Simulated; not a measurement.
# Superlattices: ZnCdTeSe by DFT and G0W0, part 3 of 4

Wanted: a short ladder of methods on each member of a series (ZnCdTeSe; superlattices).

LDA, HSE06 and G0W0, plane waves, PAW. Known limits of the many-body steps: not at the basis limit; mesh may overstate the screening; no spin-orbit coupling; coarse k mesh.

So far. Step 10 (ZnCdTeSe, (CdSe)3(ZnTe)3 along [001]: LDA): The gap is direct, at Γ. Step 11 (ZnCdTeSe, (CdSe)3(ZnTe)3 along [001]: G0W0): The gap on the mesh goes from 0.51 eV to 1.33 eV, a correction of +0.83 eV. Between the two edge states, bare exchange in place of the xc potential would open the gap by 5.86 eV, and correlation takes back 5.03 eV.

The structure was built from a prototype and need not be the compound's stable phase.

**12. ZnCdTeSe, (CdSe)3(ZnTe)3 along [001]: HSE06**

This step: DFT, HSE06, plane waves, PAW.

Contents of input.yaml:

```yaml
crystal:
  lattice:
    - [4.2492964036, 0.0, 0.0]
    - [0.0, 4.236069047, 0.0]
    - [0.0, 0.0, 17.9959569019]
  atoms:
    - { symbol: Cd, position: [0.0, 0.0, 0.0467697432] }
    - { symbol: Se, position: [0.5, 0.0, 0.1303222771] }
    - { symbol: Cd, position: [0.5, 0.5, 0.2144357046] }
    - { symbol: Se, position: [0.0, 0.5, 0.2976188101] }
    - { symbol: Cd, position: [0.0, 0.0, 0.3815426286] }
    - { symbol: Se, position: [0.5, 0.0, 0.4653665666] }
    - { symbol: Zn, position: [0.5, 0.5, 0.5355704829] }
    - { symbol: Te, position: [0.0, 0.5, 0.6180159297] }
    - { symbol: Zn, position: [0.0, 0.0, 0.7010753836] }
    - { symbol: Te, position: [0.5, 0.0, 0.7839960361] }
    - { symbol: Zn, position: [0.5, 0.5, 0.8674105993] }
    - { symbol: Te, position: [0.0, 0.5, 0.9496250356] }
kpoints:
  mp_grid: { grid: [4, 4, 2] }
  band_path:
    path:
      - [0.0, 0.0, 0.0]
      - [0.5, 0.0, 0.0]
      - [0.5, 0.5, 0.0]
      - [0.0, 0.5, 0.0]
      - [0.0, 0.0, 0.5]
      - [0.5, 0.0, 0.5]
      - [0.5, 0.5, 0.5]
      - [0.0, 0.5, 0.5]
    npoints: 1
hamiltonian:
  xc: hse06
scf:
  occupations: { method: fixed }
  n_extra_bands: 8
output:
  eigenvalues: true
```

On the command line:

```
> dft run input.yaml --threads 3 --pin off --max-ram 92160MiB --backend cuda --events-out ev --progress --plain --runs-dir out --devices 1 --max-vram 13GiB
```

Numbers of over 12 decimals in the logs are rounded to 6 here.

Log:

```text
[...]
GPUs: using 1 of 1 available (devices: 1).
[...]
GPU FFT provider: cuFFT
GPU libraries: cuBLAS 13.8.2, cuFFT 12.4.0, cuSOLVER 12.3.4
Crystal: 12 atoms, lattice volume = 323.933 Å³
Basis set: ecut = 420 eV, 6269 PW (Γ)
Bands: 104, of which v1, the nominal top of the filled ones, is band 96 counted from 1 (95 counted from 0)
Symmetry: 4 space group operations
[...]
k-points: 18 of 32
[...]
Fermi energy:    7.593780 eV
[...]
--- Band table (eV; the first three rows and the last of 18) ---
  k-point 0: bands = [... 92 lower, 6.7103, 7.3138, 7.4498, 7.5938, 9.2358, 10.6323, 10.7865, 10.8651, ... 4 higher]
  k-point 1: bands = [... 92 lower, 6.9030, 6.9206, 7.3779, 7.5511, 9.7177, 10.2235, 10.7073, 10.7969, ... 4 higher]
  k-point 2: bands = [... 92 lower, 6.6813, 6.7418, 6.9154, 7.2464, 10.4247, 10.6708, 11.1765, 11.3459, ... 4 higher]
  k-point 17: bands = [... 92 lower, 4.9715, 4.9815, 5.0246, 5.1317, 11.0730, 11.0920, 11.2307, 11.2413, ... 4 higher]
[key lines of the parts left out:]
Free energy (F): -72103.510920 eV
```

It took 1.9 min on 1 × NVIDIA H100 80GB HBM3 (shared by 6 runs) with 3 threads of AMD EPYC 7R13 (Zen 3), shared host; peak memory 2.3 GiB.

Numbers from this step:

```yaml
gap: 1.642 eV
valence_top_at: Γ
conduction_bottom_at: Γ
least_direct_gap: 1.642 eV
```

The gap stands +1.13 eV against LDA.

**13. ZnCdTeSe, (CdSe)3(ZnTe)3 along [001]: LDA+SOC**

This step: DFT, LDA with spin-orbit coupling, plane waves, PAW.

input.yaml: that of step 12 with these lines changed.

```diff
@@ -19,3 +19,3 @@
 kpoints:
-  mp_grid: { grid: [4, 4, 2] }
+  mp_grid: { grid: [6, 6, 2] }
   band_path:
@@ -32,6 +32,9 @@
 hamiltonian:
-  xc: hse06
+  xc: lda
 scf:
-  occupations: { method: fixed }
-  n_extra_bands: 8
+  occupations: { method: fermi_dirac, width: 0.02 }
+  n_extra_bands: 16
+magnetization:
+  noncollinear: true
+  spin_orbit: true
 output:
```

Log:

```text
[...]
GPUs: using 1 of 1 available (devices: 1).
[...]
GPU FFT provider: cuFFT
GPU libraries: cuBLAS 13.8.2, cuFFT 12.4.0, cuSOLVER 12.3.4
Crystal: 12 atoms, lattice volume = 323.933 Å³
Basis set: ecut = 420 eV, 6269 PW (Γ)
Bands: 208, of which v1, the nominal top of the filled ones, is band 192 counted from 1 (191 counted from 0)
[...]
k-point 0: bands = [... 188 lower, 7.7809, 7.7809, 7.9687, 7.9687, 8.2910, 8.2910, 9.8841, 9.8841, ... 12 higher]
  k-point 1: bands = [... 188 lower, 7.4421, 7.4421, 7.9020, 7.9020, 9.0292, 9.0292, 9.3078, 9.3078, ... 12 higher]
  k-point 2: bands = [... 188 lower, 7.2223, 7.2841, 7.6699, 7.6877, 9.3061, 9.3074, 9.9759, 10.0192, ... 12 higher]
  k-point 31: bands = [... 188 lower, 5.4647, 5.4647, 5.5403, 5.5403, 10.3897, 10.3897, 10.4104, 10.4104, ... 12 higher]
[key lines of the parts left out:]
SCF converged after 11 iterations
Magnetization: |M| = 0.0000 μB,  M = (+0.0000, +0.0000, +0.0000) μB
Free energy (F): -70745.658918 eV
Fermi energy:    8.130194 eV
```

The job ended after 21 s (1 × NVIDIA H100 80GB HBM3 (shared by 6 runs) with 3 threads; peak memory 1.5 GiB; 25 s of CPU time).

Numbers from this step:

* gap: 0.3222 eV
* valence top at: Γ
* conduction bottom at: Γ
* least direct gap: 0.3222 eV

The gap stands −0.19 eV against LDA.

**14. ZnCdTeSe, (CdSe)4(ZnTe)4 along [001]: LDA**

This step: DFT, LDA, plane waves, PAW.

Contents of input.yaml:

```yaml
crystal:
  lattice:
    - [4.2477516389, 0.0, 0.0]
    - [0.0, 4.2384241086, 0.0]
    - [0.0, 0.0, 23.9974504497]
  atoms:
    - { symbol: Cd, position: [0.0, 0.0, 0.0346465695] }
    - { symbol: Se, position: [0.5, 0.0, 0.097386858] }
    - { symbol: Cd, position: [0.5, 0.5, 0.1604098875] }
    - { symbol: Se, position: [0.0, 0.5, 0.2228865684] }
    - { symbol: Cd, position: [0.0, 0.0, 0.2857756091] }
    - { symbol: Se, position: [0.5, 0.0, 0.3482697111] }
    - { symbol: Cd, position: [0.5, 0.5, 0.4111120699] }
    - { symbol: Se, position: [0.0, 0.5, 0.4740668604] }
    - { symbol: Zn, position: [0.0, 0.0, 0.5266492238] }
    - { symbol: Te, position: [0.5, 0.0, 0.5885479153] }
    - { symbol: Zn, position: [0.5, 0.5, 0.6507445728] }
    - { symbol: Te, position: [0.0, 0.5, 0.7129711919] }
    - { symbol: Zn, position: [0.0, 0.0, 0.7754138374] }
    - { symbol: Te, position: [0.5, 0.0, 0.8376144462] }
    - { symbol: Zn, position: [0.5, 0.5, 0.9001038283] }
    - { symbol: Te, position: [0.0, 0.5, 0.9618497267] }
kpoints:
  mp_grid: { grid: [6, 6, 2] }
  band_path:
    path:
      - [[0.0, 0.0, 0.0], [0.5, 0.0, 0.0], [0.5, 0.5, 0.0], [0.0, 0.5, 0.0], [0.0, 0.0, 0.0], [0.0, 0.0, 0.5], [0.5, 0.0, 0.5], [0.5, 0.5, 0.5], [0.0, 0.5, 0.5], [0.0, 0.0, 0.5]]
      - [[0.5, 0.0, 0.0], [0.5, 0.0, 0.5]]
      - [[0.0, 0.5, 0.0], [0.0, 0.5, 0.5]]
      - [[0.5, 0.5, 0.0], [0.5, 0.5, 0.5]]
    npoints: 10
hamiltonian:
  xc: lda
scf:
  occupations: { method: fermi_dirac, width: 0.02 }
  n_extra_bands: 9
output:
  eigenvalues: true
  write_density: true
  write_potential: true
  elf: true
  volumetric_format: npy
```

Log:

```text
[...]
GPUs: using 1 of 1 available (devices: 1).
[...]
GPU FFT provider: cuFFT
GPU libraries: cuBLAS 13.8.2, cuFFT 12.4.0, cuSOLVER 12.3.4
Crystal: 16 atoms, lattice volume = 432.045 Å³
Basis set: ecut = 420 eV, 8401 PW (Γ)
Bands: 137, of which v1, the nominal top of the filled ones, is band 128 counted from 1 (127 counted from 0)
Symmetry: 4 space group operations
[...]
k-points: 32 of 72
[...]
--- Band table (eV; the first three rows and the last of 32) ---
  k-point 0: bands = [... 124 lower, 7.2182, 7.5269, 7.6675, 7.7757, 8.2539, 9.5935, 9.7720, 9.9617, ... 5 higher]
  k-point 1: bands = [... 124 lower, 7.3064, 7.3114, 7.6396, 7.7602, 8.6804, 9.0718, 9.9296, 9.9548, ... 5 higher]
  k-point 2: bands = [... 124 lower, 7.1525, 7.2070, 7.4025, 7.5843, 9.1694, 9.6465, 10.0699, 10.2140, ... 5 higher]
  k-point 31: bands = [... 124 lower, 5.3670, 5.3734, 5.3789, 5.4457, 10.2257, 10.2344, 10.2948, 10.3563, ... 5 higher]
[key lines of the parts left out:]
SCF converged after 9 iterations
Free energy (F): -94305.889403 eV
Fermi energy:    8.019623 eV
```

Wall time 18 s (1 × NVIDIA H100 80GB HBM3 (shared by 6 runs) with 3 threads); peak memory 1.7 GiB; 33 s of CPU time.

This step gave:

```
gap                  : 0.4782 eV
valence top at       : Γ
conduction bottom at : Γ
least direct gap     : 0.4782 eV
```

The gap is direct, at Γ.

The cell holds 16 atoms: 4 Cd, 4 Se, 4 Zn and 4 Te. Its edges and angles: a = 4.248 Å, b = 4.238 Å, c = 23.997 Å, α = 90.0°, β = 90.0°, γ = 90.0°. It derives from CdSe. Regions: CdSe, 8 atoms (4 Cd and 4 Se); ZnTe, 8 atoms (4 Zn and 4 Te). The structure's axis is c.

The structure was relaxed with LDA.

**15. ZnCdTeSe, (CdSe)4(ZnTe)4 along [001]: G0W0**

This step: G0W0 on LDA, plane waves, PAW.

input.yaml, the sections that differ from step 14:

```yaml
kpoints:
  mp_grid: { grid: [4, 4, 2] }
scf:
  occupations: { method: fixed }
gw:
  n_empty_bands: 1289
  ecut_chi: 120.0
  qp_bands: [v4, c4]
  qp_kpoints: band_edges
  screening: { model: contour_deformation }
# crystal, hamiltonian: as in step 14
# output: removed
```

Log:

```text
GPUs: using 1 of 1 available (devices: 1).
[...]
GPU FFT provider: cuFFT
GPU libraries: cuBLAS 13.8.2, cuFFT 12.4.0, cuSOLVER 12.3.4
Crystal: 16 atoms, lattice volume = 432.045 Å³
Basis set: ecut = 420 eV, 8401 PW (Γ)
Bands: 154, of which v1, the nominal top of the filled ones, is band 128 counted from 1 (127 counted from 0)
Symmetry: 4 space group operations
[...]
k-points: 18 of 32
[...]
17   127      5.3840   -16.6517     2.0963   -14.1104  0.7213     4.8892     4.9390  root ?
[...]
17   129     10.2260    -7.0048    -3.6748   -10.9228  0.7680    10.4748    10.4692  root
    17   130     10.2338    -7.0435    -3.6675   -10.9465  0.7674    10.4745    10.4693  root
    17   131     10.2957    -8.8227    -3.8077   -12.9934  0.7594    10.6771    10.6587  root
    17   132     10.3569    -8.7073    -3.8222   -12.8910  0.7590    10.7366    10.7185  root
[key lines of the parts left out:]
SCF converged after 9 iterations
Free energy (F): -94305.706537 eV
Fermi energy:    7.784656 eV
```

Run time: 7.5 min. Hardware: 1 × NVIDIA H100 80GB HBM3 (shared by 6 runs) with 3 threads; peak memory 11 GiB.

This step gave:

- bands summed: 1417
- RPA ε∞ on this mesh (eigenvalues): 13.14, 18.40, 22.67
- plane waves in the screening matrix: 1303
- G0W0 gap on the mesh: 1.284 eV
- k of the valence top: 0, 0, 0
- k of the conduction bottom: 0, 0, 0
- starting gap on the mesh: 0.4735 eV
- least direct G0W0 gap on the computed points: 1.284 eV

The gap on the mesh goes from 0.47 eV to 1.28 eV, a correction of +0.81 eV. Between the two edge states, bare exchange in place of the xc potential would open the gap by 5.55 eV, and correlation takes back 4.74 eV.

**16. ZnCdTeSe, (CdSe)4(ZnTe)4 along [001]: HSE06**

This step: DFT, HSE06, plane waves, PAW.

input.yaml: that of step 15 with these lines changed.

```diff
@@ -23,12 +23,20 @@
 kpoints:
-  mp_grid: { grid: [4, 4, 2] }
+  mp_grid: { grid: [4, 4, 1] }
+  band_path:
+    path:
+      - [0.0, 0.0, 0.0]
+      - [0.5, 0.0, 0.0]
+      - [0.5, 0.5, 0.0]
+      - [0.0, 0.5, 0.0]
+      - [0.0, 0.0, 0.5]
+      - [0.5, 0.0, 0.5]
+      - [0.5, 0.5, 0.5]
+      - [0.0, 0.5, 0.5]
+    npoints: 1
 hamiltonian:
-  xc: lda
+  xc: hse06
 scf:
   occupations: { method: fixed }
-gw:
-  n_empty_bands: 1289
-  ecut_chi: 120.0
-  qp_bands: [v4, c4]
-  qp_kpoints: band_edges
-  screening: { model: contour_deformation }
+  n_extra_bands: 9
+output:
+  eigenvalues: true
```

Log:

```text
[...]
GPUs: using 1 of 1 available (devices: 1).
[...]
GPU FFT provider: cuFFT
GPU libraries: cuBLAS 13.8.2, cuFFT 12.4.0, cuSOLVER 12.3.4
Crystal: 16 atoms, lattice volume = 432.045 Å³
Basis set: ecut = 420 eV, 8401 PW (Γ)
Bands: 137, of which v1, the nominal top of the filled ones, is band 128 counted from 1 (127 counted from 0)
Symmetry: 4 space group operations
[...]
k-points: 9 of 16
[...]
Fermi energy:    7.611098 eV
[...]
--- Band table (eV; the first three rows and the last of 9) ---
  k-point 0: bands = [... 124 lower, 7.0149, 7.3343, 7.4888, 7.6111, 9.1714, 10.4008, 10.6055, 10.7181, ... 5 higher]
  k-point 1: bands = [... 124 lower, 6.8596, 6.9005, 6.9772, 7.2855, 10.3285, 10.5358, 11.1465, 11.2635, ... 5 higher]
  k-point 2: bands = [... 124 lower, 6.5645, 6.5833, 6.6015, 6.6475, 10.3898, 10.4259, 11.1802, 11.2174, ... 5 higher]
  k-point 8: bands = [... 124 lower, 5.0802, 5.0832, 5.0862, 5.1634, 10.7460, 10.7502, 11.0193, 11.0766, ... 5 higher]
[key lines of the parts left out:]
Free energy (F): -96138.020432 eV
```

Wall time 2.7 min (1 × NVIDIA H100 80GB HBM3 (shared by 6 runs) with 3 threads); peak memory 2.3 GiB.

This step gave:

* gap: 1.560 eV
* valence top at: Γ
* conduction bottom at: Γ
* least direct gap: 1.560 eV

The gap stands +1.08 eV against LDA.

**17. ZnCdTeSe, (CdSe)4(ZnTe)4 along [001]: LDA+SOC**

This step: DFT, LDA with spin-orbit coupling, plane waves, PAW.

input.yaml: that of step 16 with these lines changed.

```diff
@@ -23,3 +23,3 @@
 kpoints:
-  mp_grid: { grid: [4, 4, 1] }
+  mp_grid: { grid: [6, 6, 2] }
   band_path:
@@ -36,6 +36,9 @@
 hamiltonian:
-  xc: hse06
+  xc: lda
 scf:
-  occupations: { method: fixed }
-  n_extra_bands: 9
+  occupations: { method: fermi_dirac, width: 0.02 }
+  n_extra_bands: 18
+magnetization:
+  noncollinear: true
+  spin_orbit: true
 output:
```

Log:

```text
[...]
GPUs: using 1 of 1 available (devices: 1).
[...]
GPU FFT provider: cuFFT
GPU libraries: cuBLAS 13.8.2, cuFFT 12.4.0, cuSOLVER 12.3.4
Crystal: 16 atoms, lattice volume = 432.045 Å³
Basis set: ecut = 420 eV, 8401 PW (Γ)
Bands: 274, of which v1, the nominal top of the filled ones, is band 256 counted from 1 (255 counted from 0)
[...]
k-point 0: bands = [... 252 lower, 7.7947, 7.7947, 7.9867, 7.9867, 8.2667, 8.2667, 9.6101, 9.6101, ... 14 higher]
  k-point 1: bands = [... 252 lower, 7.5587, 7.5587, 7.9646, 7.9646, 8.7290, 8.7290, 9.0794, 9.0794, ... 14 higher]
  k-point 2: bands = [... 252 lower, 7.4246, 7.4448, 7.7307, 7.7388, 9.1759, 9.1864, 9.6401, 9.6646, ... 14 higher]
  k-point 31: bands = [... 252 lower, 5.5362, 5.5362, 5.5653, 5.5653, 10.2205, 10.2205, 10.2296, 10.2296, ... 14 higher]
[key lines of the parts left out:]
SCF converged after 11 iterations
Magnetization: |M| = 0.0000 μB,  M = (+0.0000, +0.0000, +0.0000) μB
Free energy (F): -94327.554912 eV
Fermi energy:    8.129547 eV
```

It took 37 s on 1 × NVIDIA H100 80GB HBM3 (shared by 6 runs) with 3 threads; peak memory 1.8 GiB.

Numbers from this step:

```
gap                  : 0.2800 eV
valence top at       : Γ
conduction bottom at : Γ
least direct gap     : 0.2800 eV
```

The gap stands −0.20 eV against LDA.

(Continued in part 4 of 4.)

[Paths, hosts, dates, memory and timing lines, banners, echoed tables and standing remarks are left out of the program output.]

[Logs are printed without paths, hosts, clocks, repeated set-up lines and the standing remarks that a program may print on its own settings, such as how far it seeks lower states.]

[Runs of the session that timed out or met a known fault of the program may be left out.]

[Cells called generated may have been cut or substituted from an entry of the Crystallography Open Database or the Materials Project.]

[Hosts, paths, dates, database ids (printed as entryN), source tags and the programs' standing remarks are cut or masked in the printed files.]
